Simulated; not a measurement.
# Pb(100) / 4 layers NaF / Li(100): current against voltage, part 2 of 2

Wanted: I(V), the biased transmission and the potential profile of Pb(100) / 4 layers NaF / Li(100).

unnamed code; plane-wave DFT, PBE+D3(BJ), PAW files; relaxation of a short slab with its lowest layers held; PAW set soft_1 (the session's first sound run).

So far. Step 2 (Relaxation of a short slab): One spacing between layers goes from 2.90 Å at the start to 1.83 Å. The largest force component on a free atom ends at 0.0035 eV/Å, under the tolerance of 0.03, after 12 steps.

### 3. The bias sweep

Bulk layers are now laid under and over the relaxed middle, so that the leads repeat exactly. The density is solved on a 6×6 mesh with one point along the slab's normal, since vacuum closes the cell; the transmission takes a finer 16×16 mesh, because tunnelling weighs small parts of the zone. The current is taken at 300 K, and the energy step of 0.036 eV resolves that Fermi function; the density is filled with the wider smearing of 0.1 eV, which the coarser mesh needs. The outer part of each lead acts as a reservoir. Both signs of the bias are run because the two electrodes differ.

This step: plane-wave DFT, PBE, PAW files; density and current solved under bias between two reservoirs (Landauer), middle relaxed in a short slab, bulk layers laid on; PAW set soft_1.

System of this step: Pb(100) / 4 layers NaF / Li(100). The cell holds 32 atoms: 11 Pb, 4 F, 4 Na and 13 Li. Cell: a = 3.501 Å, b = 3.501 Å, c = 71.706 Å, α = 90.0°, β = 90.0°, γ = 90.0°. It derives from NaF and Li and Pb. Regions: left lead, 11 atoms (11 Pb); barrier, 8 atoms (4 F and 4 Na); right lead, 13 atoms (13 Li). Vacuum lies along c.

File input.yaml:

```yaml
crystal:
  lattice:
    - [3.5007442523, 0.0, 0.0]
    - [0.0, 3.5007442523, 0.0]
    - [0.0, 0.0, 71.7058397484]
  atoms:
    - { symbol: Pb, position: [0.0, 0.0, 0.0976210588] }
    - { symbol: Pb, position: [0.5, 0.5, 0.1321426544] }
    - { symbol: Pb, position: [0.0, 0.0, 0.16666425] }
    - { symbol: Pb, position: [0.5, 0.5, 0.2011858455] }
    - { symbol: Pb, position: [0.0, 0.0, 0.2357074411] }
    - { symbol: Pb, position: [0.5, 0.5, 0.2702290367] }
    - { symbol: Pb, position: [0.0, 0.0, 0.3047506323] }
    - { symbol: Pb, position: [0.5, 0.5, 0.3392722278] }
    - { symbol: Pb, position: [0.0, 0.0, 0.3737938234] }
    - { symbol: Pb, position: [0.5, 0.5, 0.4104177398] }
    - { symbol: Pb, position: [0.0, 0.0, 0.4442112165] }
    - { symbol: F, position: [0.0, 0.0, 0.4874401905] }
    - { symbol: Na, position: [0.5, 0.5, 0.4861279394] }
    - { symbol: F, position: [0.5, 0.5, 0.5188622162] }
    - { symbol: Na, position: [0.0, 0.0, 0.518207064] }
    - { symbol: F, position: [0.0, 0.0, 0.5506773077] }
    - { symbol: Na, position: [0.5, 0.5, 0.5497316326] }
    - { symbol: F, position: [0.5, 0.5, 0.5824087226] }
    - { symbol: Na, position: [0.0, 0.0, 0.5816139773] }
    - { symbol: Li, position: [0.5, 0.5, 0.6079578961] }
    - { symbol: Li, position: [0.0, 0.0, 0.6317284972] }
    - { symbol: Li, position: [0.5, 0.5, 0.656333083] }
    - { symbol: Li, position: [0.0, 0.0, 0.6809376688] }
    - { symbol: Li, position: [0.5, 0.5, 0.7055422547] }
    - { symbol: Li, position: [0.0, 0.0, 0.7301468405] }
    - { symbol: Li, position: [0.5, 0.5, 0.7547514263] }
    - { symbol: Li, position: [0.0, 0.0, 0.7793560121] }
    - { symbol: Li, position: [0.5, 0.5, 0.8039605979] }
    - { symbol: Li, position: [0.0, 0.0, 0.8285651837] }
    - { symbol: Li, position: [0.5, 0.5, 0.8531697695] }
    - { symbol: Li, position: [0.0, 0.0, 0.8777743554] }
    - { symbol: Li, position: [0.5, 0.5, 0.9023789412] }
kpoints:
  mp_grid: { grid: [6, 6, 1] }
hamiltonian:
  xc: pbe
  pseudopotentials: { kind: paw, paw: { folder: soft_1 } }
scf:
  occupations: { method: fermi_dirac, width: 0.1 }
  max_iter: 80
output:
  current_voltage:
    leads: [[3, 5], [26, 28]]
    bias: [0.5, -0.5, 1.0, -1.0]
    kmesh: [16, 16]
    de: 0.036
    electrode_ends: [10, 19]
  write_potential: true
  write_density: true
  volumetric_format: npy
  elf: true
```

Launch:

```bash
> dft run input.yaml --threads 4 --pin off --max-ram 15360MiB --backend cpu --events-out ev --progress --plain --runs-dir out
```

Numbers of over 12 decimals in the logs are rounded to 6 here.

Log:

```text
[...]
Crystal: 32 atoms, lattice volume = 878.770 Å³
Basis set: ecut = 420 eV, 17091 PW (Γ)
Bands: 161, of which v1, the nominal top of the filled ones, is band 129 counted from 1 (128 counted from 0)
Symmetry: 8 space group operations
[...]
k-points: 10 of 36
[...]
SCF iter   1: F=—  HF=-142855.421340 eV  |F-HF|=—  |Δ(HF+E_count)|=         —  Δρ=4.10e-2  dr2=1.59e3  ethr=3.10e-3  ⟨swp⟩=10.1  Hψ=7571  notcnv=0  defer=34
[...]
SCF iter  13: F=-142846.378670 eV  HF=-142846.378670 eV  |F-HF|=1.27e-8  |Δ(HF+E_count)|=   6.37e-9  Δρ=8.50e-7  dr2=2.10e-8  ethr=3.89e-11  ⟨swp⟩=11.6  Hψ=6311  notcnv=0
SCF 1 converged in 13 iterations: F = -142846.378670 eV  dr2 = 2.10e-8
[...]
bias +0 V, iteration  1: dr2 1.08e-2 eV, mean Fermi level 4.5981 eV
bias +0 V, iteration  2: dr2 3.95e-4 eV, mean Fermi level 4.6014 eV
bias +0 V, iteration  3: dr2 3.25e-4 eV, mean Fermi level 4.6014 eV
bias +0 V, iteration  4: dr2 4.23e-5 eV, mean Fermi level 4.6017 eV
bias +0 V, iteration  5: dr2 9.37e-6 eV, mean Fermi level 4.6018 eV
bias +0 V, iteration  6: dr2 1.67e-6 eV, mean Fermi level 4.6019 eV
bias +0 V, iteration  7: dr2 1.50e-7 eV, mean Fermi level 4.6020 eV
bias +0 V, iteration  8: dr2 3.65e-8 eV, mean Fermi level 4.6020 eV
bias +0.5 V, iteration  1: dr2 2.24e2 eV, mean Fermi level 4.5664 eV
bias +0.5 V, iteration  2: dr2 6.27e1 eV, mean Fermi level 4.5746 eV
bias +0.5 V, iteration  3: dr2 1.18e0 eV, mean Fermi level 4.5848 eV
bias +0.5 V, iteration  4: dr2 3.49e-3 eV, mean Fermi level 4.5875 eV
bias +0.5 V, iteration  5: dr2 1.69e-4 eV, mean Fermi level 4.5874 eV
bias +0.5 V, iteration  6: dr2 1.60e-4 eV, mean Fermi level 4.5877 eV
bias +0.5 V, iteration  7: dr2 1.14e-4 eV, mean Fermi level 4.5877 eV
bias +0.5 V, iteration  8: dr2 2.66e-5 eV, mean Fermi level 4.5877 eV
bias +0.5 V, iteration  9: dr2 2.12e-6 eV, mean Fermi level 4.5877 eV
bias +0.5 V, iteration 10: dr2 3.84e-8 eV, mean Fermi level 4.5877 eV
bias -0.5 V, iteration  1: dr2 9.77e-4 eV, mean Fermi level 4.6169 eV
bias -0.5 V, iteration  2: dr2 7.00e-4 eV, mean Fermi level 4.6147 eV
bias -0.5 V, iteration  3: dr2 1.63e-5 eV, mean Fermi level 4.6154 eV
bias -0.5 V, iteration  4: dr2 9.06e-7 eV, mean Fermi level 4.6154 eV
bias -0.5 V, iteration  5: dr2 7.69e-7 eV, mean Fermi level 4.6156 eV
bias -0.5 V, iteration  6: dr2 1.32e-7 eV, mean Fermi level 4.6155 eV
bias -0.5 V, iteration  7: dr2 6.62e-8 eV, mean Fermi level 4.6155 eV
bias +1 V, iteration  1: dr2 5.81e-3 eV, mean Fermi level 4.5715 eV
bias +1 V, iteration  2: dr2 6.40e-3 eV, mean Fermi level 4.5744 eV
bias +1 V, iteration  3: dr2 2.23e-5 eV, mean Fermi level 4.5730 eV
bias +1 V, iteration  4: dr2 1.80e-5 eV, mean Fermi level 4.5729 eV
bias +1 V, iteration  5: dr2 1.44e-5 eV, mean Fermi level 4.5730 eV
bias +1 V, iteration  6: dr2 3.03e-6 eV, mean Fermi level 4.5729 eV
bias +1 V, iteration  7: dr2 1.33e-6 eV, mean Fermi level 4.5728 eV
bias +1 V, iteration  8: dr2 1.28e-7 eV, mean Fermi level 4.5728 eV
bias +1 V, iteration  9: dr2 3.86e-9 eV, mean Fermi level 4.5728 eV
bias -1 V, iteration  1: dr2 4.19e-3 eV, mean Fermi level 4.6327 eV
bias -1 V, iteration  2: dr2 2.72e-3 eV, mean Fermi level 4.6267 eV
bias -1 V, iteration  3: dr2 5.28e-5 eV, mean Fermi level 4.6280 eV
bias -1 V, iteration  4: dr2 1.60e-5 eV, mean Fermi level 4.6277 eV
bias -1 V, iteration  5: dr2 5.06e-6 eV, mean Fermi level 4.6281 eV
bias -1 V, iteration  6: dr2 1.45e-7 eV, mean Fermi level 4.6280 eV
bias -1 V, iteration  7: dr2 3.35e-8 eV, mean Fermi level 4.6280 eV
transmission: 228 of 2250 steps passed
transmission: 450 of 2250 steps passed
[...]
transmission: 2250 of 2250 steps passed
[...]
SCF converged after 13 iterations
Free energy (F): -142846.378670 eV
[...]
Internal energy: -142845.876840 eV  (E = F + TS)
E sigma→0 (E₀):  -142846.127755 eV
Entropy (-TS):   -0.501831 eV (-15.682 meV/atom)
Fermi energy:    4.598885 eV
[...]
--- Band table (eV; the first three rows and the last of 10) ---
  k-point 0: bands = [... 125 lower, 5.4795, 5.8987, 6.0885, 6.5518, 6.6414, 6.6414, 6.8296, 6.8296, ... 28 higher]
  k-point 1: bands = [... 125 lower, 4.5872, 4.8928, 5.0294, 5.1093, 5.5704, 5.7402, 5.8579, 6.3507, ... 28 higher]
  k-point 2: bands = [... 125 lower, 3.7892, 3.8110, 4.3409, 4.3489, 4.6677, 4.9013, 5.3028, 5.3798, ... 28 higher]
  k-point 9: bands = [... 125 lower, 4.5776, 4.5776, 4.8772, 4.8816, 4.9747, 4.9747, 5.1171, 5.1404, ... 28 higher]
--- Current–voltage curve ---
  leads      : [3, 5] from 7.00 to 26.80 and [26, 28] from 45.30 to 64.71 Å, reservoirs outside 19.60 and 52.36
  electrodes : end at 31.85 and 43.59 Å
  density    : 219 bands, filled at a thermal energy of 1.000e-1 eV; current at 300 K
  bias (V)   current (A)   every other point   every other energy   edges, levels   drop (V)   electrons moved   misfit (meV)   iterations
        +0      0.0000e0            0.0000e0             0.0000e0        0.0000e0     +0.000            0.00e0           37.7   8
      +0.5     8.6630e-9           9.2746e-9            8.6644e-9      1.7551e-14     +0.498           3.33e-3           37.4   10
      -0.5    -6.2718e-9          -6.1801e-9           -6.2725e-9      1.2163e-13     -0.497          -3.40e-3           42.4   7
        +1     2.4051e-8           2.5238e-8            2.4053e-8      2.9124e-11     +0.996           6.58e-3           37.0   9
        -1    -1.2274e-8          -1.1199e-8           -1.2275e-8      4.6543e-11     -0.994          -6.88e-3           46.3   7
  At 0 V the conductance is 1.4192e-8 S, 1.1580e11 S/m².
```

Elapsed: 47 min, on 4 threads of Arm Neoverse N1, shared host; peak memory 4.7 GiB; 2.9 h of CPU time.

This run has no spin polarisation although its electron count is odd.

This step gave:

```
free energy                               : -142846.3787 eV
energy at zero smearing                   : -142846.1278 eV
Fermi energy                              : 4.599 eV
conductance at 0 V                        : 1.16e11 S/m²
conductance at 0 V per cell               : 1.83e-4 G₀
current at 0.5 V                          : 8.66e-9 A
voltage drop at 0.5 V                     : 0.4979 V
current at -0.5 V                         : -6.27e-9 A
voltage drop at -0.5 V                    : -0.4970 V
current at 1 V                            : 2.41e-8 A
voltage drop at 1 V                       : 0.9960 V
current at -1 V                           : -1.23e-8 A
voltage drop at -1 V                      : -0.9944 V
cell area                                 : 12.26 Å²
I/V at the lowest positive bias, per cell : 2.24e-4 G₀
```

Cell area 12.255 Å². Current through one cell, I against bias:

```tsv
bias (V)	current through one cell, I (nA)
-1.000	-12.3
-0.500	-6.27
0.000	0
0.500	8.66
1.000	24.1
```

Curves for up to five of the biases; the window between the two Fermi levels is ±V/2. Table of transmission per spin, zone mean by energy, zero at the mean Fermi level; read off at these points:

```tsv
energy (eV)	0 V	0.5 V	-0.5 V	1 V	-1 V
-0.792	-	-	-	6.2e-5	3.9e-5
-0.720	-	-	-	7.1e-5	4.4e-5
-0.648	-	-	-	7.9e-5	4.7e-5
-0.540	-	8.6e-5	6.2e-5	9.6e-5	4.4e-5
-0.468	-	9.6e-5	7.0e-5	1.1e-4	6.0e-5
-0.396	-	1.1e-4	7.9e-5	1.2e-4	6.8e-5
-0.324	-	1.2e-4	8.8e-5	1.4e-4	7.5e-5
-0.252	1.1e-4	1.3e-4	9.9e-5	1.6e-4	8.5e-5
-0.144	1.4e-4	1.6e-4	1.2e-4	1.9e-4	1.0e-4
-0.072	1.6e-4	1.8e-4	1.4e-4	2.1e-4	1.1e-4
0.000	1.8e-4	2.1e-4	1.5e-4	2.4e-4	1.3e-4
0.072	2.1e-4	2.5e-4	1.8e-4	2.8e-4	1.4e-4
0.144	2.4e-4	2.9e-4	2.0e-4	3.3e-4	1.7e-4
0.252	3.1e-4	3.6e-4	2.5e-4	4.5e-4	2.1e-4
0.324	-	4.3e-4	3.0e-4	5.1e-4	2.5e-4
0.396	-	5.1e-4	3.5e-4	6.1e-4	3.0e-4
0.468	-	6.2e-4	4.2e-4	7.4e-4	3.7e-4
0.540	-	7.5e-4	5.1e-4	9.0e-4	4.5e-4
0.648	-	-	-	0.00122	6.3e-4
0.720	-	-	-	0.00153	7.9e-4
0.792	-	-	-	0.00192	0.00102
```

Open channels of the leads at 0 V, zone mean against energy, zero at the Fermi level:

```tsv
energy (eV)	channels left	channels right
-0.288	1.50	1.08
-0.252	1.48	1.11
-0.216	1.53	1.11
-0.180	1.53	1.11
-0.144	1.46	1.14
-0.108	1.53	1.14
-0.072	1.53	1.16
-0.036	1.53	1.16
0.000	1.56	1.16
0.036	1.56	1.19
0.072	1.53	1.22
0.108	1.53	1.22
0.144	1.53	1.22
0.180	1.65	1.22
0.216	1.64	1.22
0.252	1.64	1.29
0.288	1.61	1.26
```

The Hartree potential energy less that at 0 V, planar mean by z:

```tsv
z (Å)	0.5 V (eV)	-0.5 V (eV)	1 V (eV)	-1 V (eV)
0.0	-0.0206	0.0188	-0.0388	0.0424
2.5	0.101	-0.102	0.204	-0.200
5.0	0.212	-0.216	0.427	-0.427
7.5	0.237	-0.236	0.474	-0.476
10.0	0.235	-0.237	0.469	-0.475
12.5	0.236	-0.238	0.472	-0.476
15.0	0.236	-0.236	0.471	-0.472
17.5	0.236	-0.230	0.470	-0.463
20.0	0.236	-0.233	0.471	-0.469
22.5	0.236	-0.236	0.471	-0.474
25.0	0.236	-0.237	0.472	-0.475
27.5	0.235	-0.236	0.470	-0.474
30.0	0.235	-0.236	0.469	-0.472
32.5	0.238	-0.238	0.474	-0.477
35.0	0.147	-0.145	0.294	-0.290
37.5	0.0184	-0.0156	0.0395	-0.0283
40.0	-0.116	0.119	-0.230	0.242
42.5	-0.239	0.240	-0.477	0.480
45.0	-0.264	0.263	-0.528	0.525
47.5	-0.264	0.263	-0.528	0.525
50.0	-0.264	0.264	-0.530	0.526
52.5	-0.262	0.264	-0.524	0.526
55.0	-0.260	0.264	-0.521	0.526
57.5	-0.266	0.264	-0.532	0.526
60.0	-0.263	0.263	-0.524	0.525
62.5	-0.265	0.264	-0.532	0.527
65.0	-0.270	0.268	-0.541	0.536
67.5	-0.219	0.219	-0.439	0.441
70.0	-0.103	0.101	-0.204	0.207
```

Electrostatic potential energy in the ca plane at fractional y = 0.000, with atoms of Pb and F and Na and Li within 0.2 Å of it. With pseudopotentials it is smooth inside the atoms' cores, unlike the true potential.

Ten even steps from '0' (-45 eV) to '9' (8 eV), each cell a mean:
```
21379999999611213899951269830048972138960017
12689999999842126899997899985689998789986578
67899999999987678999999999999999999999999899
99999999999999999999999999999999999999999999
99999999999999999999999999999999999999999999
88999999999998889999999999999999999999999999
35799999999874358999999999988889999999998889
11489999999721114899973489851269984369973148
21279999999512212799930159820038961028950006
```
Columns run along c (16.0 Å, from fractional 0.38 to 0.60 of the cell; values clipped at the 3rd and 97th percentile), rows up along a (3.5 Å). Atoms in or near the plane, at fractional coordinates: Pb at (0.44, 0.00), F at (0.49, 0.00), Na at (0.52, 0.00), F at (0.55, 0.00), Na at (0.58, 0.00).

ELF in the ca plane at fractional y = 0.000, with atoms of Pb and F and Na and Li within 0.2 Å of it. It is the smooth field of the valence electrons, not physical close to the nuclei.

Values, 5 rows by 16 columns, each cell a mean:
```
0.32 0.23 0.36 0.19 0.16 0.31 0.23 0.38 0.21 0.73 0.53 0.36 0.33 0.52 0.74 0.25
0.25 0.36 0.31 0.17 0.19 0.26 0.36 0.36 0.10 0.33 0.20 0.04 0.03 0.18 0.35 0.05
0.22 0.25 0.22 0.17 0.19 0.24 0.27 0.25 0.06 0.04 0.02 0.01 0.01 0.02 0.04 0.01
0.27 0.38 0.35 0.17 0.18 0.27 0.38 0.39 0.13 0.50 0.32 0.11 0.09 0.30 0.53 0.09
0.33 0.15 0.34 0.20 0.15 0.32 0.15 0.35 0.24 0.72 0.55 0.38 0.36 0.56 0.72 0.31
```
Columns run along c (16.0 Å, from fractional 0.35 to 0.58 of the cell), rows up along a (3.5 Å). Atoms in or near the plane, at fractional coordinates: Pb at (0.37, 0.00), Pb at (0.44, 0.00), F at (0.49, 0.00), Na at (0.52, 0.00), F at (0.55, 0.00).

Valence density in the ca plane at fractional y = 0.000, with atoms of Pb and F and Na and Li within 0.2 Å of it. It is the smooth field of the valence electrons, not physical close to the nuclei.

Values in units of 1e0 e/Å³, 5 rows by 16 columns, each cell a mean:
```
4.0 0.4 5.1 0.8 2.1 2.5 1.0 4.9 0.1 0.1 1.3 0.5 0.1 0.1 1.6 0.1
0.2 0.0 0.1 0.0 0.1 0.1 0.0 0.1 0.0 0.1 0.1 0.0 0.1 0.1 0.1 0.1
0.0 0.0 0.0 0.0 0.0 0.0 0.0 0.0 0.0 0.1 0.1 0.0 0.0 0.1 0.0 0.1
0.4 0.1 0.2 0.1 0.3 0.3 0.1 0.2 0.0 0.1 0.1 0.1 0.1 0.1 0.1 0.1
6.5 0.5 9.0 1.4 3.3 4.0 1.8 8.7 0.1 0.1 2.4 0.9 0.1 0.2 3.2 0.1
```
Columns run along c (16.0 Å, from fractional 0.48 to 0.71 of the cell), rows up along a (3.5 Å). Atoms in or near the plane, at fractional coordinates: F at (0.49, 0.00), Na at (0.52, 0.00), F at (0.55, 0.00), Na at (0.58, 0.00), Li at (0.63, 0.00), Li at (0.68, 0.00).

The biased cycles converged, and the potential of a lead differs from one period to the next by at most 46 meV, within some hundredths of an eV as wanted.

By hand: at 1 V the transmission averages 3.0e-4 per spin between −V/2 and V/2, so I ≈ G0 T V = 7.748×10⁻⁵ S × 3.0e-4 × 1 V = 2.4e-8 A, against 2.4e-8 A from the program's sum.

### 4. Slope of the curve

This step: plane-wave DFT, PBE, PAW files; density and current solved under bias between two reservoirs (Landauer), differences of the sweep; PAW set soft_1.

The dI/dV by differences by bias:

```tsv
bias (V)	dI/dV by differences (G0 a cell)
-0.750	1.5e-4
-0.250	1.6e-4
0.250	2.2e-4
0.750	4.0e-4
```

Rectification, by row:

```tsv
|V| (V)	I(+V) / |I(-V)|
0.5	1.381
1	1.96
```

### 5. Results

| Quantity | Value |
| --- | --- |
| conductance at 0 V | 1.2e11 S/m² |
| current density at -1 V | -1.00e11 A/m² |
| current density at -0.5 V | -5.12e10 A/m² |
| current density at 0.5 V | 7.07e10 A/m² |
| current density at 1 V | 1.96e11 A/m² |
| voltage drop at 1 V | 0.996 V |

**Reading.** The junction passes 2.0e11 A/m² at 1 V and has a conductance of 1.2e11 S/m² at 0 V. With 1.8e-4 G0 per surface cell the junction is in the tunnelling regime. 99.6 % of the bias falls between the cuts in the two leads at 1 V, the rest at the reservoirs. From 0.5 to 1 V in size, I/V changes by a factor of 1.4 on the positive branch (superlinear) and 0.98 on the negative one (near linear). At ±1 V the current is 2.0 times larger when the lower lead has the higher Fermi level, and the half mesh gives the same sense (2.3). On every other k-point the current differs by up to 8.8 % (at -1 V), a sign, though no proof, that the mesh serves. A semilocal functional makes the barrier's gap too small, which is expected to leave the current too high. Spin-orbit coupling is left out, which matters for Pb. The NaF is strained by 6.8 % in plane.

[Logs are printed without paths, hosts, clocks, repeated set-up lines and the standing remarks that a program may print on its own settings, such as how far it seeks lower states.]

[Hosts, paths, dates, database ids (printed as entryN), source tags and the programs' standing remarks are cut or masked in the printed files.]
